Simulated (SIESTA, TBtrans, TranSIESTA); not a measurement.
# Transport through 5 layers of MgO(001) between Pd(100) leads, part 2 of 5

How does 5 layers of MgO(001) between Pd(100) leads carry current as the voltage rises? The current runs along the third cell vector; the first and last atoms are layers of the leads.

SIESTA 5.4.2, TranSIESTA 5.4.2 and TBtrans 5.4.2; PBE, numerical atomic orbitals (DZP), PseudoDojo norm-conserving files converted to PSML; Green functions with half-infinite leads (the session's first sound run).

So far. Step 2 (One principal layer of the lead): SIESTA lists orbital radii in bohr. The longest on the lead's atoms, 7.50 bohr, is 3.97 Å, so two such orbitals overlap up to 7.94 Å; the nearest atoms of layers two apart are 10.05 Å apart. The projectors of the pseudopotentials let the Hamiltonian reach a little farther than the overlap.

In doubt: a PseudoDojo file used here is known to give poor structures and forces, which bears on pressures, cells, forces and phonons.

**3. The junction at zero bias**

This step: PBE, numerical atomic orbitals (DZP), PseudoDojo norm-conserving files converted to PSML; open system by non-equilibrium Green functions (TranSIESTA 5.4.2).

The scattering region is made self-consistent with the leads attached; the density comes from a contour in the complex plane, and the charge is free to flow in or out.

DEV.fdf reads:

```
SystemLabel DEV
NumberOfAtoms 23
NumberOfSpecies 3
%block ChemicalSpeciesLabel
  1 46 Pd
  2 8 O
  3 12 Mg
%endblock ChemicalSpeciesLabel
LatticeConstant 1.0 Ang
%block LatticeVectors
  2.786001 0.000000 0.000000
  0.000000 2.786001 0.000000
  0.000000 0.000000 36.660000
%endblock LatticeVectors
AtomicCoordinatesFormat Ang
%block AtomicCoordinatesAndAtomicSpecies
  0.000000 0.000000 0.985000 1
  1.393000 1.393000 2.955000 1
  0.000000 0.000000 4.925000 1
  1.393000 1.393000 6.895000 1
  0.000000 0.000000 8.865000 1
  1.393000 1.393000 10.835000 1
  1.393000 1.393000 12.985000 2
  0.000000 0.000000 12.985000 3
  0.000000 0.000000 15.165000 2
  1.393000 1.393000 15.165000 3
  1.393000 1.393000 17.345000 2
  0.000000 0.000000 17.345000 3
  0.000000 0.000000 19.525000 2
  1.393000 1.393000 19.525000 3
  1.393000 1.393000 21.705000 2
  0.000000 0.000000 21.705000 3
  1.393000 1.393000 23.855000 1
  0.000000 0.000000 25.825000 1
  1.393000 1.393000 27.795000 1
  0.000000 0.000000 29.765000 1
  1.393000 1.393000 31.735000 1
  0.000000 0.000000 33.705000 1
  1.393000 1.393000 35.675000 1
%endblock AtomicCoordinatesAndAtomicSpecies
XC.Functional GGA
XC.Authors PBE
PAO.BasisSize DZP
PAO.EnergyShift 0.01 Ry
PAO.SplitNorm 0.15
Mesh.Cutoff 300 Ry
ElectronicTemperature 300 K
Spin non-polarized
MaxSCFIterations 200
SCF.MustConverge true
SCF.DM.Tolerance 0.002
SCF.H.Tolerance 0.03 eV
TS.SCF.DM.Tolerance 0.0001
TS.SCF.H.Tolerance 2.205e-04 Ry
SCF.Mixer.Method Pulay
SCF.Mixer.Weight 0.05
SCF.Mixer.History 10
WriteMullikenPop 1
%block kgrid.MonkhorstPack
  10 0 0 0.0
  0 10 0 0.0
  0 0 2 0.0
%endblock kgrid.MonkhorstPack
%block TS.Elecs
  Left
  Right
%endblock TS.Elecs
%block TS.Elec.Left
  HS ELEC.TSHS
  DM-init bulk
  chemical-potential Left
  semi-inf-direction -A3
  electrode-position 1
  bulk true
  Eta 0.0001 eV
  Out-of-core false
  tbt.Out-of-core false
%endblock TS.Elec.Left
%block TS.Elec.Right
  HS ELEC.TSHS
  DM-init bulk
  chemical-potential Right
  semi-inf-direction +A3
  electrode-position end -1
  bulk true
  Eta 0.0001 eV
  Out-of-core false
  tbt.Out-of-core false
%endblock TS.Elec.Right
%block TS.ChemPots
  Left
  Right
%endblock TS.ChemPots
%block TS.ChemPot.Left
  mu V/2
  contour.eq
    begin
      C-Left
      T-Left
    end
%endblock TS.ChemPot.Left
%block TS.Contour.C-Left
  part circle
  from -110.0 eV + V/2 to -10 kT + V/2
  points 40
  method g-legendre
%endblock TS.Contour.C-Left
%block TS.Contour.T-Left
  part tail
  from prev to inf
  points 10
  method g-fermi
%endblock TS.Contour.T-Left
%block TS.ChemPot.Right
  mu -V/2
  contour.eq
    begin
      C-Right
      T-Right
    end
%endblock TS.ChemPot.Right
%block TS.Contour.C-Right
  part circle
  from -110.0 eV - V/2 to -10 kT - V/2
  points 40
  method g-legendre
%endblock TS.Contour.C-Right
%block TS.Contour.T-Right
  part tail
  from prev to inf
  points 10
  method g-fermi
%endblock TS.Contour.T-Right
TS.Elecs.Neglect.Principal true
TS.Contours.Eq.Pole 2.5 eV
%block TS.Contours.nEq
  neq
%endblock TS.Contours.nEq
%block TS.Contour.nEq.neq
  part line
  from -|V|/2 - 5 kT to |V|/2 + 5 kT
  delta 0.02 eV
  method mid-rule
%endblock TS.Contour.nEq.neq
Diag.ParallelOverK true
SaveElectrostaticPotential true
DM.UseSaveDM true
SolutionMethod transiesta
TS.Voltage 0 eV
TS.SCF.dQ.Converge false
TS.Contours.nEq.Eta 0.005 eV
```

Run with:

```bash
$ OMP_NUM_THREADS=1 mpirun -n 4 siesta DEV.fdf > main.scf0.out
```

The program printed:

```text
[set-up: chosen lines alone; mixer, timer, moment and ruler lines and repeats of a warning are left out throughout]
                           *  WELCOME TO SIESTA  *
reinit: Reading from file DEV.fdf
reinit: System Label: DEV
Semicore shell(s) with  8 electrons included in the valence for Pd
Semicore shell(s) with  8 electrons included in the valence for Mg
# WARNING: This information might be incomplete!
siesta: System type = bulk
initatomlists: Number of atoms, orbitals, and projectors:     23   357   339
redata: Spin configuration                          = none
redata: Mesh Cutoff                                 =   300.0000 Ry
redata: Max. number of SCF Iter                     =      200
Total number of electrons:   314.000000
siesta: k-grid: Number of k-points = 116
Electrode: Left has very few k-points in the semi-infinite direction, at least 20 is recommended.
ts: Voltage                                         =    0.0000 Volts
ts: Electronic temperature                          =  300.000000 K
ts: Solution method                                 =    BTD
ts:           >> Electrodes <<
ts: >> Left
ts:   Semi-infinite direction for electrode         = negative wrt. E3
ts:   Chemical shift                                =    0.000000 eV
ts:   Electronic temperature                        =  300.000000 K
ts:   Bulk H, S in electrode region                 =    T
ts: >> Right
ts:   Semi-infinite direction for electrode         = positive wrt. E3
ts:   Chemical shift                                =    0.000000 eV
ts:   Electronic temperature                        =  300.000000 K
ts:   Bulk H, S in electrode region                 =    T
ts:            >> Residual contour <<
ts:    Number of poles                              =   16
ts:          >> Equilibrium contour <<
 Left principal cell is perfect!
 Right principal cell is perfect!
Attempting to read DM, EDM from TSDE file... Failed...
Attempting to read DM from file... Failed...
transiesta: Initialization run using siesta
InitMesh: MESH = 30 x 30 x 384 = 345600
InitMesh: Mesh cutoff (required, used) =   300.000   303.235 Ry
[...]
iscf     Eharris(eV)        E_KS(eV)     FreeEng(eV)     dDmax    Ef(eV) dHmax(eV)
   scf:    1   -58132.515899   -58243.604369   -58243.665742  1.435804 -4.849934 20.870348
   scf:    2   -57543.362130   -58020.779561   -58020.830479  0.303465 -4.603795234.591757
   scf:    3   -58260.508617   -58246.420448   -58246.484563  0.238694 -4.972339 12.565684
   scf:    4   -58245.031449   -58247.119259   -58247.180498  0.040492 -4.984084 10.299409
   scf:    5   -58181.606254   -58227.665160   -58227.730342  0.126916 -5.228726 58.023731
   scf:    6   -58245.596322   -58248.836226   -58248.901679  0.096274 -5.383158 36.958084
   scf:    7   -58250.340617   -58249.786747   -58249.851144  0.031406 -5.392246 32.413996
   scf:    8   -58250.708143   -58250.550463   -58250.613466  0.044702 -5.444219 28.262119
   scf:    9   -58252.450047   -58253.729307   -58253.793660  0.081507 -5.652768  6.553528
   scf:   10   -58253.876182   -58253.917463   -58253.982335  0.037945 -5.725743  1.576662
   scf:   11   -58253.932084   -58253.932749   -58253.997395  0.006363 -5.724226  0.685727
   scf:   12   -58253.905651   -58253.926433   -58253.991060  0.005272 -5.723317  2.492181
   scf:   13   -58253.962059   -58253.945980   -58254.010706  0.009330 -5.711724  1.838069
   scf:   14   -58253.953051   -58253.963482   -58254.028660  0.015688 -5.701056  0.990940
   scf:   15   -58253.968194   -58253.966787   -58254.031975  0.003207 -5.700676  0.300384
   scf:   16   -58253.967341   -58253.967101   -58254.032319  0.001231 -5.699774  0.247907
   scf:   17   -58253.967620   -58253.967418   -58254.032663  0.001021 -5.699789  0.114555
   scf:   18   -58253.967575   -58253.967556   -58254.032811  0.001251 -5.699842  0.071131
   scf:   19   -58253.967366   -58253.967524   -58254.032787  0.000566 -5.700791  0.091846
   scf:   20   -58253.967710   -58253.967648   -58254.032926  0.001285 -5.700891  0.032269
   scf:   21   -58253.967687   -58253.967672   -58254.032954  0.000493 -5.700678  0.053122
   scf:   22   -58253.967707   -58253.967698   -58254.032983  0.000467 -5.700063  0.017736
SCF Convergence by DM+H criterion
max |DM_out - DM_in|         :     0.0004668394
max |H_out - H_in|      (eV) :     0.0177358950
SCF cycle converged after 22 iterations
[...]
*  WELCOME TO TRANSIESTA  *
[...]
transiesta: Initializing bulk DM in electrodes.
[...]
transiesta: Charge distribution, target =    314.00000
Total charge                  [Q]  :    314.01001
Device                        [D]  :    169.40812
Left                          [E1] :    71.40285
Left                 / device [C1] :     0.60341
Right                         [E2] :    71.40285
Right                / device [C2] :     0.59562
Other                         [O]  :      0.59715
Excess charge                [dQ]  :  1.00076E-02
ts-q:         D        E1        C1        E2        C2         dQ
ts-q:   169.571    71.403     0.550    71.403     0.633  0.157E+00
[...]
iscf     Eharris(eV)        E_KS(eV)     FreeEng(eV)     dDmax    Ef(eV) dHmax(eV)
[... further lines left out ...]
ts-q:   169.414    71.403     0.588    71.403     0.595 -0.396E-03
ts-scf:   16   -68397.171286   -68397.159567   -68397.159567  0.002499 -5.700063  0.548185
ts-q:   169.413    71.403     0.592    71.403     0.594  0.647E-03
ts-scf:   17   -68397.345480   -68397.253547   -68397.253547  0.001099 -5.700063  0.030621
ts-q:   169.412    71.403     0.592    71.403     0.594  0.864E-03
ts-scf:   18   -68397.340072   -68397.296786   -68397.296786  0.001158 -5.700063  0.065630
ts-q:   169.411    71.403     0.591    71.403     0.594 -0.154E-02
ts-scf:   19   -68397.185762   -68397.242044   -68397.242044  0.001215 -5.700063  0.038518
ts-q:   169.411    71.403     0.592    71.403     0.594  0.203E-03
ts-scf:   20   -68397.370283   -68397.305648   -68397.305648  0.000440 -5.700063  0.011972
ts-q:   169.411    71.403     0.592    71.403     0.594  0.247E-03
ts-scf:   21   -68397.328252   -68397.316938   -68397.316938  0.000166 -5.700063  0.021585
ts-q:   169.411    71.403     0.592    71.403     0.594  0.212E-03
ts-scf:   22   -68397.333537   -68397.325249   -68397.325249  0.000288 -5.700063  0.006980
ts-q:   169.411    71.403     0.592    71.403     0.594  0.347E-03
ts-scf:   23   -68397.334819   -68397.329994   -68397.329994  0.000131 -5.700063  0.007377
ts-q:   169.411    71.403     0.592    71.403     0.595  0.287E-03
ts-scf:   24   -68397.315228   -68397.322629   -68397.322629  0.000218 -5.700063  0.007786
ts-q:   169.411    71.403     0.592    71.403     0.595  0.278E-03
ts-scf:   25   -68397.316262   -68397.319448   -68397.319448  0.000094 -5.700063  0.009529
ts-q:   169.411    71.403     0.592    71.403     0.595  0.203E-03
ts-scf:   26   -68397.312035   -68397.315765   -68397.315765  0.000056 -5.700063  0.003981
ts-q:   169.411    71.403     0.592    71.403     0.595  0.200E-03
ts-scf:   27   -68397.315891   -68397.315829   -68397.315829  0.000040 -5.700063  0.001305
SCF Convergence by DM+H criterion
max |DM_out - DM_in|         :     0.0000397616
max |H_out - H_in|      (eV) :     0.0013049597
     Q(TS) - Q(dev)          :     0.0001996359
SCF cycle converged after 27 iterations
[...]
siesta: E_KS(eV) =           -58253.8604
[...]
Max    1.996494    constrained
[...]
Max    1.996494    constrained
[...]
transiesta: Charge distribution, target =    314.00000
Total charge                  [Q]  :    314.00020
Device                        [D]  :    169.41087
Left                          [E1] :    71.40285
Left                 / device [C1] :     0.59190
Right                         [E2] :    71.40285
Right                / device [C2] :     0.59458
Other                         [O]  :      0.59715
Excess charge                [dQ]  :  1.99636E-04
[...]
siesta: Final energy (eV):
siesta:  Band Struct. =  -10585.523132
siesta:       Kinetic =   22240.426834
siesta:       Hartree =   19184.131041
siesta:         Edftu =       0.000000
siesta:       Eso     =       0.000000
siesta:    Ext. field =       0.000000
siesta:         Exch. =   -8630.330446
siesta:         Corr. =    -520.592145
siesta:     Bulk bias =       0.000000
siesta:   Exch.-corr. =   -9150.922591
siesta:  Ion-electron =  -62941.000317
siesta:       Ion-ion =  -27586.495323
siesta:       Ekinion =       0.000000
siesta: D3 dispersion =       0.000000
siesta:         Total =  -58253.860355
ts:         E-dN  =       0.000000
ts:     Band Stru =   -5851.090668
ts:       Kinetic =   12370.319116
ts:      Ion-elec =  -63214.348072
ts:         Total =  -68397.315829
siesta:         Fermi =      -5.700063
siesta: Atomic forces (eV/Ang):
siesta:      1   -0.000002   -0.000002    0.002288
siesta:      2    0.000002    0.000002   -0.006797
siesta:      3   -0.000002   -0.000003   -0.000325
siesta:      4    0.000002    0.000002   -0.225794
siesta:      5   -0.000002   -0.000001   -0.037899
siesta:      6    0.000001    0.000002   -1.292389
siesta:      7    0.000007    0.000006    1.996494
siesta:      8   -0.000008   -0.000009   -0.754304
siesta:      9   -0.000009   -0.000007    0.040352
siesta:     10    0.000011    0.000010    0.131265
siesta:     11    0.000007    0.000007   -0.002563
siesta:     12   -0.000007   -0.000007    0.076324
siesta:     13   -0.000009   -0.000007   -0.043514
siesta:     14    0.000009    0.000008   -0.040763
siesta:     15    0.000008    0.000007   -1.975239
siesta:     16   -0.000008   -0.000009    0.676819
siesta:     17    0.000001    0.000003    1.308799
siesta:     18   -0.000002   -0.000002    0.240749
siesta:     19    0.000002    0.000003   -0.027113
siesta:     20   -0.000002   -0.000003    0.042894
siesta:     21    0.000002    0.000002    0.002255
siesta:     22   -0.000002   -0.000002   -0.001461
siesta:     23    0.000002    0.000002   -0.002302
siesta: ----------------------------------------
siesta:    Tot    0.000000    0.000000    0.107777
[...]
WARNING: BASIS_ENTHALPY and BASIS_HARRIS_ENTHALPY files are deprecated. They will be removed in future releases.
[...]
Mulliken Atomic Populations:
Atom #   charge [q] valence [e]  Species
     1    -0.000000   18.000000  Pd
     2     0.000024   17.999976  Pd
     3     0.000021   17.999979  Pd
     4     0.002581   17.997419  Pd
     5     0.024530   17.975470  Pd
     6    -0.000357   18.000357  Pd
     7    -1.018667    7.018667  O
     8     1.016860    8.983140  Mg
     9    -1.088018    7.088018  O
    10     1.065566    8.934434  Mg
    11    -1.083741    7.083741  O
    12     1.078392    8.921608  Mg
    13    -1.087927    7.087927  O
    14     1.065429    8.934571  Mg
    15    -1.018668    7.018668  O
    16     1.016534    8.983466  Mg
    17     0.001734   17.998266  Pd
    18     0.018556   17.981444  Pd
    19     0.005665   17.994335  Pd
    20     0.001825   17.998175  Pd
    21    -0.000516   18.000516  Pd
    22    -0.000023   18.000023  Pd
    23     0.000000   18.000000  Pd
--------------------
 Total    -0.000200
[...]
Job completed
Job completed
```

Run time: 9.3 min. Hardware: 4 MPI ranks of Intel Xeon Platinum 8375C at 2.90GHz (Ice Lake), shared host; peak memory 1.1 GiB.

This step gave:

| Quantity | Value |
| --- | --- |
| orbitals | 357 |
| excess charge of the open region | 2.00e-4 e |

The open region is not held to a fixed charge; it ends 2.0e-4 electron over neutrality, which is small. The largest force on an atom between the electrode layers and over 3 Å from them is 2.0 eV/Å, so this geometry lies well off its minimum at this level.

[end of part 2 of 5]

[Logs are printed without paths, hosts, clocks, repeated set-up lines and the standing remarks that a program may print on its own settings, such as how far it seeks lower states.]

[Hosts, paths, dates, database ids (printed as entryN), source tags and the programs' standing remarks are cut or masked in the printed files.]

[The hand estimate by Mott's formula is printed only where it lies within 25 % of the full integral.]
